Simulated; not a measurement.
Computed results, one entry a study.

**Simulated STM of Ta(100)-p(2x2)-Si surface alloy**

The cell holds 20 atoms: 19 Ta and 1 Si. Cell: a = 6.620 Å, b = 6.620 Å, c = 23.920 Å, α = 90.0°, β = 90.0°, γ = 90.0°. Vacuum lies along c.

- method: plane-wave DFT, PBE-D3(BJ), built-in PAW; Tersoff-Hamann images (and 1 further level or step)
- program: unnamed code
- settings of one run: cutoff 420 eV, 10×10×1 k-mesh, Fermi-Dirac occupations, smearing width 0.05 eV, surface Ta(100)-p(2x2)-Si surface alloy, biases (-0.05, -0.4, -1.2, 0.05, 0.4, 1.2) V, heights (3, 4.5) Å, PAW set soft 2
- cost: 4 runs, 3.6 min in all on 4 threads of Intel Xeon Platinum 8488C (Sapphire Rapids), shared host (the runs of this entry)
- notes: The program’s warnings: xc potential rough in thin density. Windows of 0.1 eV or less hold few states of the mesh, so their images are sensitive to sampling. The in-plane cell was held at the value typed in, not relaxed. Spin-orbit coupling is left out, which matters for the bands of elements this heavy.
- work function: 3.53 eV
- filled states, sample bias -0.05 V, setpoint the mean density at 3 Å: corrugation 1.0 Å, highest over Ta
- filled states, sample bias -0.05 V, setpoint the mean density at 4.5 Å: corrugation 1.0 Å, highest over Ta
- filled states, sample bias -0.4 V, setpoint the mean density at 3 Å: corrugation 0.65 Å, highest over Ta
- filled states, sample bias -0.4 V, setpoint the mean density at 4.5 Å: corrugation 0.64 Å, highest over Ta
- filled states, sample bias -1.2 V, setpoint the mean density at 3 Å: corrugation 0.58 Å, highest over Ta
- filled states, sample bias -1.2 V, setpoint the mean density at 4.5 Å: corrugation 0.57 Å, highest over Ta
- empty states, sample bias +0.05 V, setpoint the mean density at 3 Å: corrugation 0.53 Å, highest over Ta
- empty states, sample bias +0.05 V, setpoint the mean density at 4.5 Å: corrugation 0.45 Å, highest over Ta
- empty states, sample bias +0.4 V, setpoint the mean density at 3 Å: corrugation 0.79 Å, highest over Ta
- empty states, sample bias +0.4 V, setpoint the mean density at 4.5 Å: corrugation 0.71 Å, highest over Ta
- empty states, sample bias +1.2 V, setpoint the mean density at 3 Å: corrugation 0.85 Å, highest over Ta
- empty states, sample bias +1.2 V, setpoint the mean density at 4.5 Å: corrugation 0.64 Å, highest over Ta

The bright spots lie over Ta in the filled states and over Ta in the empty states, with corrugations from 0.45 to 1.0 Å. Between 3 and 5 Å the density falls as exp(−2κz) with κ from 0.84 to 1.05 Å⁻¹, so the current drops by a factor of 5.4 to 8.2 per ångström.

## Simulated STM of Ir(111)-(√3×√3)R30°-Pb surface alloy

The cell holds 12 atoms: 11 Ir and 1 Pb. Cell: a = 4.703 Å, b = 4.703 Å, c = 24.031 Å, α = 90.0°, β = 90.0°, γ = 60.0°. Vacuum lies along c.

```
Ir Pb
1.0
     4.70302    0.00000    0.00000
     2.35151    4.07294    0.00000
     0.00000    0.00000   24.03108
Ir Pb
11 1
Direct
  0.00000 0.00000 0.35371
  0.33333 0.33333 0.35371
  0.66667 0.66667 0.35371
  0.00000 0.66667 0.44597
  0.33333 0.00000 0.44597
  0.66667 0.33333 0.44597
  0.99652 0.33681 0.53824
  0.33681 0.66667 0.53824
  0.66667 0.99652 0.53824
  0.00000 0.00000 0.62881
  0.33333 0.33333 0.62881
  0.66667 0.66667 0.68524
```

| Quantity | Value |
| --- | --- |
| method | plane-wave DFT, PBE, built-in PAW; Tersoff-Hamann images (and 1 further level or step) |
| program | unnamed code |
| settings of one run | cutoff 420 eV, 18×18×1 k-mesh, Fermi-Dirac occupations, smearing width 0.05 eV, surface Ir(111)-(√3×√3)R30°-Pb surface alloy, biases (-0.05, -0.4, -1.2, 0.05, 0.4, 1.2) V, heights (2.5, 4) Å, PAW set soft 2 |
| cost | 4 runs, 2.1 min in all on 4 threads of Intel Xeon Platinum 8488C (Sapphire Rapids), shared host (the runs of this entry) |
| notes | The program’s warnings: xc potential rough in thin density. Windows of 0.1 eV or less hold few states of the mesh, so their images are sensitive to sampling. The in-plane cell was held at the value typed in, not relaxed. Spin-orbit coupling is left out, which matters for the bands of elements this heavy. |
| work function | 3.89 eV |
| filled states, sample bias -0.05 V, setpoint the mean density at 2.5 Å | corrugation 0.83 Å, highest over Pb |
| filled states, sample bias -0.05 V, setpoint the mean density at 4 Å | corrugation 0.53 Å, highest over Pb |
| filled states, sample bias -0.4 V, setpoint the mean density at 2.5 Å | corrugation 1.2 Å, highest over Pb |
| filled states, sample bias -0.4 V, setpoint the mean density at 4 Å | corrugation 0.80 Å, highest over Pb |
| filled states, sample bias -1.2 V, setpoint the mean density at 2.5 Å | corrugation 1.3 Å, highest over Pb |
| filled states, sample bias -1.2 V, setpoint the mean density at 4 Å | corrugation 0.77 Å, highest over Pb |
| empty states, sample bias +0.05 V, setpoint the mean density at 2.5 Å | corrugation 0.45 Å, highest over Pb |
| empty states, sample bias +0.05 V, setpoint the mean density at 4 Å | corrugation 0.22 Å, highest over Pb |
| empty states, sample bias +0.4 V, setpoint the mean density at 2.5 Å | corrugation 0.91 Å, highest over Pb |
| empty states, sample bias +0.4 V, setpoint the mean density at 4 Å | corrugation 0.58 Å, highest over Pb |
| empty states, sample bias +1.2 V, setpoint the mean density at 2.5 Å | corrugation 1.1 Å, highest over Pb |
| empty states, sample bias +1.2 V, setpoint the mean density at 4 Å | corrugation 0.57 Å, highest over Pb |

The bright spots lie over Pb in the filled states and over Pb in the empty states, with corrugations from 0.22 to 1.3 Å. Between 3 and 5 Å the density falls as exp(−2κz) with κ from 0.98 to 1.23 Å⁻¹, so the current drops by a factor of 7.1 to 12 per ångström.

[Logs are printed without paths, hosts, clocks, repeated set-up lines and the standing remarks that a program may print on its own settings, such as how far it seeks lower states.]

[Hosts, paths, dates, database ids (printed as entryN), source tags and the programs' standing remarks are cut or masked in the printed files.]
